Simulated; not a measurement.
# Mn3Si (Fm-3m): electron–phonon coupling and resistivity, part 2 of 3

Wanted: the electron–phonon coupling λ, α²F(ω) and the phonon-limited resistivity of Mn3Si (Fm-3m), on meshes from cheap to dear.

DFT PBEsol, scalar-relativistic, plane waves, PAW; PAW set soft_1.

So far. Step 2 (Rough relaxation): The largest force is now zero by symmetry and the largest stress component 0.100 GPa. Step 3 (Relaxing cell and atoms): The largest force is now zero by symmetry and the largest stress component 0.0024 GPa, small enough for phonons. The relaxed cell has a = 5.565 Å (conventional setting).

### Step 4. Resistivity: q 2×2×2, k 8×8×8, scattering 12×12×12

Phonons, couplings and the Boltzmann equation in one run.

The input, input.yaml:

```yaml
crystal:
  lattice:
    - [0.0, 2.7825324401, 2.7825324401]
    - [2.7825324401, 0.0, 2.7825324401]
    - [2.7825324401, 2.7825324401, 0.0]
  atoms:
    - { symbol: Mn, position: [0.5, 0.5, 0.5], spin: -2.35 }
    - { symbol: Mn, position: [0.25, 0.25, 0.25], spin: 0.62 }
    - { symbol: Mn, position: [0.75, 0.75, 0.75], spin: 0.62 }
    - { symbol: Si, position: [0.0, 0.0, 0.0] }
kpoints:
  mp_grid: { grid: [8, 8, 8] }
hamiltonian:
  xc: pbesol
  pseudopotentials: { kind: paw, paw: { folder: soft_1 }, xc_functional: pbe }
scf:
  occupations: { method: gaussian, width: 0.15 }
output:
  eigenvalues: true
  populations: true
magnetization:
  spin_polarized: true
phonons:
  method: dfpt
  qmesh: [2, 2, 2]
  temperatures: { t_max: 1000, t_step: 50 }
  qpath:
    path:
      - [[0.0, 0.0, 0.0], [0.5, 0.0, 0.5], [0.625, 0.25, 0.625]]
      - [[0.375, 0.375, 0.75], [0.0, 0.0, 0.0], [0.5, 0.5, 0.5], [0.5, 0.25, 0.75], [0.5, 0.0, 0.5]]
    npoints: 6
  electrical_resistivity:
    mesh: [12, 12, 12]
    temperatures: [20.0, 50.0, 80.0, 100.0, 150.0, 200.0, 273.0, 300.0, 400.0, 500.0, 600.0, 800.0]
```

The run is started by

```console
dft run input.yaml --threads 16 --pin off --max-ram 92160MiB --backend cuda --events-out ev --progress --plain --runs-dir out --max-vram 78GiB
```

Numbers of over 12 decimals in the logs are rounded to 6 here.

What it wrote:

```text
Warning: phonons: the dynamical matrix that this run interpolates holds no multipole term above the dipole-dipole one, and a site of this crystal is no centre of inversion, so its interpolated transverse optical and acoustic branches and sound speeds can stay off near Gamma, and the density of states and the thermodynamics with them. What a run solves at a wave vector of phonons.qpoints, Gamma apart, where the deck admits one, is free of this, and under fd what a larger phonons.supercell samples
[...]
Crystal: 4 atoms, lattice volume = 43.087 Å³
Basis set: ecut = 420 eV, 869 PW (Γ), exchange–correlation on 54×54×54 points (8 copies of the dense FFT grid, shifted against one another)
Bands: 32, of which v1, the nominal top of the filled ones, is band 25 counted from 1 (24 counted from 0)
Symmetry: 48 space group operations
[...]
k-points: 29 of 512
[...]
Starting moments: Σ|m| = 3.59 μB on 3 of 4 sites
[...]
SCF 1 converged in 15 iterations: F = -12229.283308 eV  dr2 = 3.67e-8
[...]
a single point of the input's cell can leave the moments in the input for a lower state (scf.lower_state_search): this run first made a single point of its cell. This run's own SCFs start from the density of the state that the single point found, with the moments in the input. The single point stayed on the moments in the input.
[...]
Stability of the state it starts from, as read at its close in the collinear treatment: not read negative (Ritz values of 1 − χ₀K, real part plus size of imaginary part, from 0.38 to 0.52, by its mixing steps under the symmetry group of the SCF that read it); its run was given moments
Starting moments: Σ|m| = 3.59 μB on 3 of 4 sites; this step starts from the density that it was given
[...]
iter 1 solved again at ethr=5.34e-8 eV; its pass at ethr=3.10e-3 eV (dr2=2.61e-5 eV) is discarded
SCF iter   1: F=—  HF=-12229.282973 eV  |F-HF|=—  |Δ(HF+E_count)|=         —  Δρ=1.84e-6 (↑1.84e-6 ↓1.69e-6)  dr2=1.27e-10  dr2_m=1.19e-9  M=-1.105 μB ∫|m|=3.448 μB  β_m=0.65  ethr=5.34e-8  ⟨swp⟩=3.0  Hψ=11759  notcnv=0
eigensolver tolerance schedule: the retry pair's looser diagonalisation over-reported the residual by 205116.86 of it (diagonalisation noise at an unbounded share of the residual, at the tolerance the schedule requests for it); recorded, not acted on — ethr = c·dr2/N_el stays at c = 1.0e-1
[...]
SCF 2 converged in 8 iterations: F = -12229.283308 eV  dr2 = 5.62e-12
[...]
SCF 3 converged in 5 iterations: F = -12229.283308 eV  dr2 = 3.43e-12
[...]
SCF 4 converged in 8 iterations: F = -12229.283308 eV  dr2 = 5.69e-12
[...]
SCF converged after 8 iterations
[...]
Hall coefficient in a weak field at 50 K (a third of the trace): 2.854e-9 m³/C (as a tensor it moves by 19.7 % between the two finest meshes); by each state's relaxation time: 2.857e-9 m³/C; by a constant relaxation time: 2.248e-10 m³/C
  mean free path at 80 K (of a tensor a third of its trace): 162 nm by what each carries, 37.3 by the Fermi surface alone
[...]
the resistivity times a path that all electrons share, by the Fermi surface of the deck's mesh alone (a third of the trace): 1.094e-15 Ω·m²
  not converged in the mesh (λ; λ_tr; the resistivity at 20 K by 60.34 %; the resistivity at 50 K by 40.11 %; the resistivity at 80 K by 35.38 %; the resistivity at 100 K by 33.67 %; the resistivity at 150 K by 31.38 %; the resistivity at 200 K by 30.23 %; the resistivity at 273 K by 28.99 %; the resistivity at 300 K by 28.48 %; the resistivity at 400 K by 26.76 %; the resistivity at 500 K by 24.89 %; the resistivity [...]
  vibrations of 8 cells: unjudged by the run; compare a larger repeat
  the changes of the potential over all sites missed a rigid shift's by 0.00 % (the site terms' by 0.02 %)
--- Löwdin populations: 4 sites ---
  site symbol       q [e]    m [muB]
     0     Mn     14.5024    -2.2894
     1     Mn     14.6952     0.6088
     2     Mn     14.6952     0.6088
     3     Si      4.5110    -0.0454
  spilling = 0.012166 (of n_electrons = 49.000000)
```

Run time: 39 s. Hardware: 1 × NVIDIA GB200 with 16 threads of Arm Neoverse V2, shared host; peak memory 2.9 GiB.

This step gave:

* magnetization: -1.105 μB
* absolute magnetization: 3.448 μB
* site moments: -2.122, 0.5453, 0.5453, -0.02725 μB
* zero-point energy: 0.1910 eV/cell
* share of imaginary modes in the plain interpolation between solved wavevectors: 0
* highest frequency, solved or plainly interpolated: 387.2 cm⁻¹
* Debye temperature (second moment): 500 K
* resistivity at 300 K: 34.92 μΩ cm
* resistivity times mean free path: 10.94, 10.94, 10.94 × 10⁻¹⁶ Ω m² (xx, yy, zz)
* coupling constant λ, spin up: 0.06018
* coupling constant λ, spin down: 0.73
* log mean phonon energy ħω_log, spin up: 24.85 meV
* log mean phonon energy ħω_log, spin down: 25.05 meV
* density of states at the Fermi level, spin up: 0.4578 states/eV a spin and cell
* density of states at the Fermi level, spin down: 3.74 states/eV a spin and cell
* transport coupling constant λ_tr, spin up: 0.06359, 0.06359, 0.06359 (xx, yy, zz)

Phonon-limited, linearised Boltzmann equation on a 12x12x12 mesh. The resistivity, along x by temperature:

```csv
temperature (K),"resistivity, along x (μΩ cm)"
20,0.00511
50,0.541
80,2.93
100,5.40
150,12.8
200,20.4
273,31.1
300,34.9
400,48.8
500,62.6
600,76.4
800,104
```

By its own test the run is not converged in the mesh. λ = 0.657 and 34.9 μΩ cm at 300 K. The run's own test puts 28 % between its two finest meshes on the component of the resistivity at 300 K that moves most, so it is not converged. By the run's own test λ of one spin channel moves by 31 % between its two finest scattering meshes.

### Step 5. Electron–phonon run: q 3×3×3, k 9×9×9, scattering 12×12×12

The next rung changes the q mesh, which sets the reach of the force constants and couplings; the k mesh of the density and its response.

Changes to input.yaml since step 4:

```diff
@@ -11,3 +11,3 @@
 kpoints:
-  mp_grid: { grid: [8, 8, 8] }
+  mp_grid: { grid: [9, 9, 9] }
 hamiltonian:
@@ -24,3 +24,3 @@
   method: dfpt
-  qmesh: [2, 2, 2]
+  qmesh: [3, 3, 3]
   temperatures: { t_max: 1000, t_step: 50 }
```

What it wrote:

```text
[...]
Crystal: 4 atoms, lattice volume = 43.087 Å³
Basis set: ecut = 420 eV, 869 PW (Γ), exchange–correlation on 54×54×54 points (8 copies of the dense FFT grid, shifted against one another)
Bands: 32, of which v1, the nominal top of the filled ones, is band 25 counted from 1 (24 counted from 0)
Symmetry: 48 space group operations
[...]
k-points: 35 of 729
[...]
Starting moments: Σ|m| = 3.59 μB on 3 of 4 sites
[...]
SCF 1 converged in 15 iterations: F = -12229.284250 eV  dr2 = 1.66e-8
[...]
SCF iter   1: F=—  HF=-12229.283915 eV  |F-HF|=—  |Δ(HF+E_count)|=         —  Δρ=8.18e-7 (↑8.18e-7 ↓5.72e-7)  dr2=9.94e-11  dr2_m=1.65e-10  M=-1.116 μB ∫|m|=3.431 μB  β_m=0.65  ethr=8.11e-8  ⟨swp⟩=3.0  Hψ=14027  notcnv=0
[...]
SCF 2 converged in 9 iterations: F = -12229.284250 eV  dr2 = 9.85e-13
[...]
SCF 3 converged in 3 iterations: F = -12229.284250 eV  dr2 = 9.41e-12
[...]
SCF 4 converged in 9 iterations: F = -12229.284250 eV  dr2 = 1.02e-12
[...]
SCF converged after 9 iterations
[...]
vibrations of 27 cells: unjudged by the run; compare a larger repeat
[...]
--- Löwdin populations: 4 sites ---
  site symbol       q [e]    m [muB]
     0     Mn     14.5025    -2.2862
     1     Mn     14.6955     0.6016
     2     Mn     14.6955     0.6016
     3     Si      4.5107    -0.0451
  spilling = 0.012159 (of n_electrons = 49.000000)
```

It took 43 s on 1 × NVIDIA GB200 with 16 threads; peak memory 3.3 GiB.

Numbers from this step:

- magnetization: -1.116 μB
- absolute magnetization: 3.431 μB
- site moments: -2.119, 0.5388, 0.5388, -0.02730 μB
- zero-point energy: 0.1905 eV/cell
- highest frequency, solved or plainly interpolated: 389.3 cm⁻¹
- resistivity at 300 K: 36.81 μΩ cm
- resistivity times mean free path: 10.91, 10.91, 10.91 × 10⁻¹⁶ Ω m² (xx, yy, zz)
- coupling constant λ, spin up: 0.06609
- coupling constant λ, spin down: 0.7671
- log mean phonon energy ħω_log, spin up: 24.31 meV
- log mean phonon energy ħω_log, spin down: 23.85 meV
- density of states at the Fermi level, spin up: 0.4802 states/eV a spin and cell
- density of states at the Fermi level, spin down: 3.743 states/eV a spin and cell
- transport coupling constant λ_tr, spin up: 0.07057, 0.07057, 0.07057 (xx, yy, zz)
- transport coupling constant λ_tr, spin down: 0.8394, 0.8394, 0.8394 (xx, yy, zz)
- Drude plasma energy, spin up: 1.156, 1.156, 1.156 eV (xx, yy, zz)

Phonon-limited, linearised Boltzmann equation on a 12x12x12 mesh. Resistivity, along x against temperature:

```csv
temperature (K),"resistivity, along x (μΩ cm)"
20,0.0152
50,0.695
80,3.25
100,5.81
150,13.5
200,21.5
273,32.8
300,36.8
400,51.5
500,65.9
600,80.4
800,109
```

By its own test the run is not converged in the mesh. λ = 0.687 and 36.8 μΩ cm at 300 K, against 0.657 and 34.9 in the run with q 2×2×2, k 8×8×8, scattering 12×12×12 (+4.6 % and +5.4 %). The run's own test puts 28 % between its two finest meshes on the component of the resistivity at 300 K that moves most, more than that change; on the next coarser mesh the mean ρ changes by +5.5 % between the two runs, against +5.4 % on the finest. By the run's own test λ of one spin channel moves by 32 % between its two finest scattering meshes.

### Step 6. Coupling and resistivity: q 4×4×4, k 12×12×12, scattering 16×16×16

The next rung changes the q mesh, which sets the reach of the force constants and couplings; the k mesh of the density and its response; the scattering mesh, which samples the Fermi surface.

Changes to input.yaml since step 5:

```diff
@@ -11,3 +11,3 @@
 kpoints:
-  mp_grid: { grid: [9, 9, 9] }
+  mp_grid: { grid: [12, 12, 12] }
 hamiltonian:
@@ -24,3 +24,3 @@
   method: dfpt
-  qmesh: [3, 3, 3]
+  qmesh: [4, 4, 4]
   temperatures: { t_max: 1000, t_step: 50 }
@@ -32,3 +32,3 @@
   electrical_resistivity:
-    mesh: [12, 12, 12]
+    mesh: [16, 16, 16]
     temperatures: [20.0, 50.0, 80.0, 100.0, 150.0, 200.0, 273.0, 300.0, 400.0, 500.0, 600.0, 800.0]
```

What it wrote:

```text
[...]
Crystal: 4 atoms, lattice volume = 43.087 Å³
Basis set: ecut = 420 eV, 869 PW (Γ), exchange–correlation on 54×54×54 points (8 copies of the dense FFT grid, shifted against one another)
Bands: 32, of which v1, the nominal top of the filled ones, is band 25 counted from 1 (24 counted from 0)
Symmetry: 48 space group operations
[...]
k-points: 72 of 1728
[...]
Starting moments: Σ|m| = 3.59 μB on 3 of 4 sites
[...]
SCF 1 converged in 15 iterations: F = -12229.284309 eV  dr2 = 1.08e-8
[...]
SCF iter   1: F=—  HF=-12229.283980 eV  |F-HF|=—  |Δ(HF+E_count)|=         —  Δρ=1.28e-6 (↑1.28e-6 ↓1.24e-6)  dr2=3.20e-10  dr2_m=5.39e-10  M=-1.116 μB ∫|m|=3.427 μB  β_m=0.65  ethr=9.60e-8  ⟨swp⟩=3.0  Hψ=28907  notcnv=0
[...]
SCF 2 converged in 9 iterations: F = -12229.284309 eV  dr2 = 3.37e-14
[...]
SCF 3 converged in 5 iterations: F = -12229.284309 eV  dr2 = 3.70e-12
[...]
SCF 4 converged in 9 iterations: F = -12229.284309 eV  dr2 = 3.23e-14
[...]
SCF converged after 9 iterations
[...]
vibrations of 64 cells: unjudged by the run; compare a larger repeat
[...]
--- Löwdin populations: 4 sites ---
  site symbol       q [e]    m [muB]
     0     Mn     14.5025    -2.2839
     1     Mn     14.6955     0.6004
     2     Mn     14.6955     0.6004
     3     Si      4.5107    -0.0450
  spilling = 0.012160 (of n_electrons = 49.000000)
```

The job ended after 77 s (1 × NVIDIA GB200 with 16 threads; peak memory 6.8 GiB; 12 min of CPU time).

Numbers from this step:

```
absolute magnetization                            : 3.427 μB
site moments                                      : -2.117, 0.5377, 0.5377, -0.02723 μB
zero-point energy                                 : 0.1906 eV/cell
highest frequency, solved or plainly interpolated : 388.9 cm⁻¹
resistivity at 300 K                              : 37.58 μΩ cm
resistivity times mean free path                  : 10.96, 10.96, 10.96 × 10⁻¹⁶ Ω m² (xx, yy, zz)
coupling constant λ, spin up                      : 0.06696
coupling constant λ, spin down                    : 0.7535
log mean phonon energy ħω_log, spin up            : 24.22 meV
log mean phonon energy ħω_log, spin down          : 24.19 meV
density of states at the Fermi level, spin up     : 0.4849 states/eV a spin and cell
density of states at the Fermi level, spin down   : 3.774 states/eV a spin and cell
transport coupling constant λ_tr, spin up         : 0.07178, 0.07178, 0.07178 (xx, yy, zz)
transport coupling constant λ_tr, spin down       : 0.8384, 0.8384, 0.8384 (xx, yy, zz)
Drude plasma energy, spin up                      : 1.147, 1.147, 1.147 eV (xx, yy, zz)
Drude plasma energy, spin down                    : 2.858, 2.858, 2.858 eV (xx, yy, zz)
```

One curve a spin channel. The Eliashberg function α²F by phonon energy:

```csv
phonon energy (meV),α²F up,α²F tr up,α²F down,α²F tr down
2.5,1.1e-4,0,2.1e-4,1.4e-5
5.0,0.00105,4.8e-4,0.00314,0.00103
7.5,0.002,0.00168,0.0120,0.00579
10.0,0.0021,0.00251,0.0303,0.0205
12.5,0.0019,0.00243,0.0623,0.0535
15.0,0.0015,0.0022,0.126,0.132
17.5,0.00452,0.00737,0.320,0.376
20.0,0.0496,0.0444,0.230,0.250
22.5,0.0222,0.0324,0.352,0.386
25.0,0.0133,0.0148,0.640,0.782
27.5,0.0400,0.0441,0.489,0.463
30.0,0.0162,0.0135,0.189,0.207
32.5,0.00668,0.00601,0.452,0.589
35.0,0.00833,0.0173,0.379,0.433
37.5,0.0592,0.0640,0.0835,0.0904
40.0,0,0,0,0
42.5,0.0713,0.0708,0.158,0.178
45.0,0.0119,0.0129,0.130,0.154
47.5,0.0125,0.0112,0.326,0.460
```

By its own test the run is not converged in the mesh. λ = 0.675 and 37.6 μΩ cm at 300 K, against 0.687 and 36.8 in the run with q 3×3×3, k 9×9×9, scattering 12×12×12 (-1.8 % and +2.1 %). The run's own test puts 17 % between its two finest meshes on the component of the resistivity at 300 K that moves most, more than that change. By the run's own test λ of one spin channel moves by 14 % between its two finest scattering meshes.

(Part 2 of 3 ends here.)

[Logs are printed without paths, hosts, clocks, repeated set-up lines and the standing remarks that a program may print on its own settings, such as how far it seeks lower states.]

[Hosts, paths, dates, database ids (printed as entryN), source tags and the programs' standing remarks are cut or masked in the printed files.]
